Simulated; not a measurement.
# Simulated STM of Re(0001)-(2x1)-Ce surface alloy, part 3 of 3

Wanted: filled- and empty-state images of Re(0001)-(2x1)-Ce surface alloy.

Plane-wave DFT, PBE, built-in PAW (the session's first sound run).

So far, work function, upper face (eV): step 2 (relaxation) 2.70; step 3 (images and spectra) 2.70.

## (4) Varying the input

Level of this step: plane-wave DFT, PBE, built-in PAW; Tersoff-Hamann images.

A run with a changed input: it repeats the earlier run that gave the images with kpoints.mp_grid.grid from [12, 24, 1] to [3, 6, 1]; its output block differs too.

input.yaml

```yaml
crystal:
  lattice:
    - [5.52, 0.0, 0.0]
    - [1.38, 2.3902301144, 0.0]
    - [0.0, 0.0, 24.8341]
  atoms:
    - { symbol: Re, position: [0.33333333, 0.66666667, 0.3422713124] }
    - { symbol: Re, position: [0.83333333, 0.66666667, 0.3422713124] }
    - { symbol: Re, position: [0.0, 0.0, 0.4320148505] }
    - { symbol: Re, position: [0.5, 0.0, 0.4320148505] }
    - { symbol: Re, position: [0.3419793924, 0.6583434756, 0.5232275365] }
    - { symbol: Re, position: [0.82808682, 0.6722023246, 0.5224680585] }
    - { symbol: Re, position: [0.0109743719, -0.0106905753, 0.6060582929] }
    - { symbol: Ce, position: [0.4918574864, 0.0081504444, 0.6460701567] }
kpoints:
  mp_grid: { grid: [3, 6, 1] }
hamiltonian:
  xc: pbe
scf:
  occupations: { method: fermi_dirac, width: 0.05 }
  convergence: { dr2_threshold: 1.0e-09 }
  n_extra_bands: 18
efield:
  axis: 3
  dipole_correction: true
  ramp_position: 0.97
  ramp_width: 0.06
output:
  band_densities: [{ e_range: [-0.4, 0] }, { e_range: [0, 0.4] }]
  write_potential: true
  write_density: true
  volumetric_format: npy
```

Command:

```bash
dft run input.yaml --threads 2 --pin off --max-ram 3072MiB --backend cpu --events-out ev --progress --plain --runs-dir out
```

Numbers of over 12 decimals in the logs are rounded to 6 here.

The program printed:

```text
[...]
Crystal: 8 atoms, lattice volume = 327.663 Å³
Basis set: ecut = 420 eV, 6381 PW (Γ)
Bands: 77, of which v1, the nominal top of the filled ones, is band 59 counted from 1 (58 counted from 0)
Symmetry: 1 space group operations
[...]
k-points: 10 of 18 (time reversal used)
[...]
SCF iter   1: F=—  HF=-82648.007369 eV  |F-HF|=—  |Δ(HF+E_count)|=         —  Δρ=2.02e-2  dr2=1.76e1  ethr=1.77e-3  p=0.154 e·Å  D=8.49e-2 V/Å  ΔV_dip=-2.11 eV  dr2_dipole=6.92e0  V_vac-E_F(+/−)=2.81/4.92 eV  ⟨swp⟩=9.2  Hψ=3674  notcnv=0  defer=4
[...]
SCF iter  16: F=-82647.794682 eV  HF=-82647.794682 eV  |F-HF|=1.02e-10  |Δ(HF+E_count)|=  1.16e-10  Δρ=2.16e-7  dr2=2.16e-10  ethr=1.00e-12  p=0.171 e·Å  D=9.45e-2 V/Å  ΔV_dip=-2.35 eV  dr2_dipole=1.58e-11  V_vac-E_F(+/−)=2.70/5.05 eV  ⟨swp⟩=12.4  Hψ=1764  notcnv=0
SCF 1 converged in 16 iterations: F = -82647.794682 eV  dr2 = 2.16e-10
[...]
SCF converged after 16 iterations
Free energy (F): -82647.794682 eV
[...]
Internal energy: -82647.698397 eV  (E = F + TS)
E sigma→0 (E₀):  -82647.746540 eV
Entropy (-TS):   -0.096285 eV (-12.036 meV/atom)
Fermi energy:    6.568437 eV
Dipole field:    D = 0.094460 V/Å  (p = 0.171047 e·Å, saw-weighted, corrected)
Work function:   Φ+ = 2.7004 eV   Φ− = 5.0463 eV
[...]
--- Band table (eV; the first three rows and the last of 10) ---
  k-point 0: bands = [... 55 lower, 6.0549, 6.3594, 6.3675, 6.7256, 6.8405, 6.9016, 6.9419, 7.0910, ... 14 higher]
  k-point 1: bands = [... 55 lower, 5.9192, 6.0229, 6.1733, 6.2611, 6.5333, 6.7350, 6.7848, 6.9904, ... 14 higher]
  k-point 2: bands = [... 55 lower, 6.0468, 6.1473, 6.3926, 6.6280, 6.7939, 7.0288, 7.1286, 7.3814, ... 14 higher]
  k-point 9: bands = [... 55 lower, 6.1392, 6.2318, 6.3966, 6.5419, 6.7883, 6.8866, 6.9079, 7.0381, ... 14 higher]
--- Band densities, each state counted as filled ---
  window                                       electrons  max residual (eV)  cut levels
  e_range: [-0.4, 0]                            4.000000             5.0e-6           0
  e_range: [0, 0.4]                             4.777778             1.6e-5           0
```

The job ended after 7.9 s (2 threads of AMD EPYC 9R45, shared host; peak memory 0.81 GiB; 15 s of CPU time).

```
                                      quantity  this run  earlier run  difference
                work function, upper face (eV)     2.700        2.703     -0.0030
                work function, lower face (eV)     5.046        5.064      -0.018
                 dipole along the normal (e·Å)    0.1710       0.1721     -0.0011
                decay constant at -0.4 V (Å⁻¹)    0.8175       0.8504      -0.033
corrugation at -0.4 V, setpoint from 3.5 Å (Å)    0.1206       0.1720      -0.051
                decay constant at +0.4 V (Å⁻¹)    0.8993       0.8170       0.082
corrugation at +0.4 V, setpoint from 3.5 Å (Å)    0.4580       0.3226        0.14
```

What moves beyond 0.01 in its unit (for the dipole 0.5 % and 5e-5 e·Å, for corrugations under 0.1 Å a tenth of their size): corrugation at +0.4 V, setpoint from 3.5 Å (+0.135 Å), decay constant at +0.4 V (+0.0823 Å⁻¹), corrugation at -0.4 V, setpoint from 3.5 Å (-0.0514 Å), decay constant at -0.4 V (-0.0328 Å⁻¹) and work function, lower face (-0.0176 eV), among others.

The change shows in the results, which are not taken further.

## (5) The same run with other settings: efield.amplitude = -0.3

Another changed input: it repeats the earlier run that gave the images with efield.amplitude to -0.3; its output block differs too.

input.yaml, as its differences from that of step 4:

```diff
@@ -15,3 +15,3 @@
 kpoints:
-  mp_grid: { grid: [3, 6, 1] }
+  mp_grid: { grid: [12, 24, 1] }
 hamiltonian:
@@ -27,2 +27,3 @@
   ramp_width: 0.06
+  amplitude: -0.3
 output:
```

The program printed:

```text
[...]
Crystal: 8 atoms, lattice volume = 327.663 Å³
Basis set: ecut = 420 eV, 6381 PW (Γ)
Bands: 77, of which v1, the nominal top of the filled ones, is band 59 counted from 1 (58 counted from 0)
Symmetry: 1 space group operations
[...]
k-points: 146 of 288 (time reversal used)
[...]
SCF iter   1: F=—  HF=-82653.077532 eV  |F-HF|=—  |Δ(HF+E_count)|=         —  Δρ=6.85e-2  dr2=1.76e2  ethr=3.10e-3  p=-0.243 e·Å  D=-1.34e-1 V/Å  ΔV_dip=3.33 eV  dr2_dipole=7.08e1  V_vac-E_F(+/−)=6.02/9.52 eV  ⟨swp⟩=9.7  Hψ=56882  notcnv=0  defer=31
[...]
SCF iter  16: F=-82647.758508 eV  HF=-82647.758508 eV  |F-HF|=1.02e-10  |Δ(HF+E_count)|=  8.59e-10  Δρ=1.99e-7  dr2=2.08e-10  ethr=1.00e-12  p=-0.088 e·Å  D=-4.87e-2 V/Å  ΔV_dip=1.21 eV  dr2_dipole=2.60e-13  V_vac-E_F(+/−)=1.05/6.67 eV  ⟨swp⟩=15.5  Hψ=40811  notcnv=0
SCF 1 converged in 16 iterations: F = -82647.758508 eV  dr2 = 2.08e-10
[...]
SCF converged after 16 iterations
Free energy (F): -82647.758508 eV
[...]
Internal energy: -82647.670303 eV  (E = F + TS)
E sigma→0 (E₀):  -82647.714406 eV
Entropy (-TS):   -0.088205 eV (-11.026 meV/atom)
Fermi energy:    6.566095 eV
Dipole field:    D = -0.048735 V/Å  (p = -0.088248 e·Å, saw-weighted, corrected)
Work function:   not extracted (applied field tilts the vacuum); planar V_es + V_field profile in the machine report
[...]
--- Band table (eV; the first three rows and the last of 146) ---
  k-point 0: bands = [... 55 lower, 5.9866, 6.2846, 6.3218, 6.7270, 6.8255, 6.8597, 6.9192, 7.0137, ... 14 higher]
  k-point 1: bands = [... 55 lower, 6.0101, 6.2412, 6.3535, 6.6122, 6.7181, 6.8446, 6.9111, 7.0834, ... 14 higher]
  k-point 2: bands = [... 55 lower, 5.9340, 6.1568, 6.2800, 6.4062, 6.6896, 6.7973, 6.8707, 7.1239, ... 14 higher]
  k-point 145: bands = [... 55 lower, 5.5186, 5.8733, 6.1946, 6.4730, 6.8070, 7.0739, 7.0760, 7.3242, ... 14 higher]
--- Band densities, each state counted as filled ---
  window                                       electrons  max residual (eV)  cut levels
  e_range: [-0.4, 0]                            4.159722             6.3e-6           0
  e_range: [0, 0.4]                             5.555556             5.1e-5           0
```

Run time: 1.9 min. Hardware: 2 threads; peak memory 2.4 GiB; 3.8 min of CPU time.

This step gave:

```
energy at zero smearing  : -82647.7144 eV
dipole along the normal  : -0.08825 e·Å
decay constant at -0.4 V : 0.7025 Å⁻¹
decay constant at +0.4 V : 0.6358 Å⁻¹
```

Tip height over the top atom over a1 and a2. Constant current at the density 4.206e-04 e/Å^3, sample bias -0.4 V.

Ten even steps from '_' (3.42 Å) to '@' (3.58 Å):
```
**##%%%%%%%%##++==::..______....::--==++
**##%%%%@@%%%%**++--..________..::--==++
**##%%@@@@@@%%##**==::..______....::--==
++**%%%%@@@@@@%%##++--..________..::--==
++**##%%@@@@@@@@%%**==::..______..::--==
==++##%%@@@@@@@@%%##++--::..____..::::--
==++**##%%@@@@@@@@##**==::........::::--
--==**##%%%%@@@@@@%%**++--::......::::--
--==++**##%%%%@@@@%%##++==--::....::::--
--==++++**##%%%%%%%%##**++--::::::::::--
--====++****####%%####**++==--::::::----
--====++++++****####****++==------------
========++++++++******++++====--------==
====++++======++++++++++++====------====
++++++++++==============================
++++**++++====------------------======++
**********++==----::::::--------====++++
****####**++==--::::....::::::----==++++
**########**++==--::........::::--==++++
**##%%%%%%##**++--::..____....::----==++
```
Columns: a1 from 0 to 0.95; rows upwards: a2 from 0 to 0.95.

Tip height over the top atom over a1 and a2. Constant current at the density 5.335e-04 e/Å^3, sample bias +0.4 V.

Ten even steps from '_' (3.30 Å) to '@' (3.67 Å):
```
::..::::--==++++****######****++++==--::
....::::--==++****########****++==----::
....::::--==****##########****++==--::::
......::--++**####%%%%####**++++==--::..
......::--++**##%%%%%%%%##****++==--::..
......::--++**##%%%%@@%%%%##**++==--::..
____..::--==**##%%@@@@@@%%##**++==--::..
______..--==**##%%@@@@@@%%%%**++==--::..
______..::==**##%%@@@@@@@@%%##++==--::..
______..::--++##%%@@@@@@@@%%##**==--::..
________..--++**%%@@@@@@@@@@##**++--::..
________..::==**##%%@@@@@@@@%%**++--::..
________..::==++##%%@@@@@@@@%%##++==::..
..______..::--++**%%@@@@@@@@%%##++==--..
..______..::--==**##%%@@@@@@%%##**==--::
....__....::--==++##%%%%%%%%%%##**==--::
..........::--==++**##%%%%%%####**==--::
........::::--==++**####%%%%##**++==--::
::....::::--====++**##########**++==--::
::....::----==++++**########****++==--::
```
Columns: a1 from 0 to 0.95; rows upwards: a2 from 0 to 0.95.

```
                                      quantity  this run  earlier run  difference
                 dipole along the normal (e·Å)  -0.08825       0.1721       -0.26
                decay constant at -0.4 V (Å⁻¹)    0.7025       0.8504       -0.15
corrugation at -0.4 V, setpoint from 3.5 Å (Å)    0.1561       0.1720      -0.016
                decay constant at +0.4 V (Å⁻¹)    0.6358       0.8170       -0.18
corrugation at +0.4 V, setpoint from 3.5 Å (Å)    0.3689       0.3226       0.046
```

The applied field differs between the two, so the dipoles differ in any case.

Besides the dipole, what moves beyond 0.01 in its unit (for the dipole 0.5 % and 5e-5 e·Å, for corrugations under 0.1 Å a tenth of their size): decay constant at +0.4 V (-0.181 Å⁻¹), decay constant at -0.4 V (-0.148 Å⁻¹), corrugation at +0.4 V, setpoint from 3.5 Å (+0.0462 Å) and corrugation at -0.4 V, setpoint from 3.5 Å (-0.0159 Å).

## (6) Results

| Property | Result |
| --- | --- |
| work function | 2.70 eV |
| filled states, sample bias -0.05 V, setpoint the mean density at 3.5 Å | corrugation 0.33 Å, highest 0.9 Å off the nearest upper atom (Re) |
| filled states, sample bias -0.4 V, setpoint the mean density at 3.5 Å | corrugation 0.17 Å, highest 1.1 Å off the nearest upper atom (Re) |
| filled states, sample bias -1.2 V, setpoint the mean density at 3.5 Å | corrugation 0.20 Å, highest over Re |
| empty states, sample bias +0.05 V, setpoint the mean density at 3.5 Å | corrugation 0.26 Å, highest 1.4 Å off the nearest upper atom (Ce) |
| empty states, sample bias +0.4 V, setpoint the mean density at 3.5 Å | corrugation 0.32 Å, highest 1.4 Å off the nearest upper atom (Ce) |
| empty states, sample bias +1.2 V, setpoint the mean density at 3.5 Å | corrugation 0.49 Å, highest 1.3 Å off the nearest upper atom (Ce) |

What this shows: The bright spots lie over a point to the side of Re or, by bias and height, over a site between the upper atoms or, by bias and height, over Re in the filled states and over a site between the upper atoms in the empty states, with corrugations from 0.17 to 0.49 Å. Between 3 and 5 Å the density falls as exp(−2κz) with κ from 0.62 to 0.97 Å⁻¹, so the current drops by a factor of 3.5 to 6.9 per ångström. Windows of 0.1 eV or less hold few states of the mesh, so their images are sensitive to sampling. The Tersoff-Hamann model takes an s-wave tip and leaves out forces between tip and sample. The in-plane cell was held at the value typed in, not relaxed. The main runs have no spin polarisation; a magnetic state could lie lower and would change these results. Spin-orbit coupling is left out, which matters for the bands of elements this heavy.

[Logs are printed without paths, hosts, clocks, repeated set-up lines and the standing remarks that a program may print on its own settings, such as how far it seeks lower states.]

[Hosts, paths, dates, database ids (printed as entryN), source tags and the programs' standing remarks are cut or masked in the printed files.]
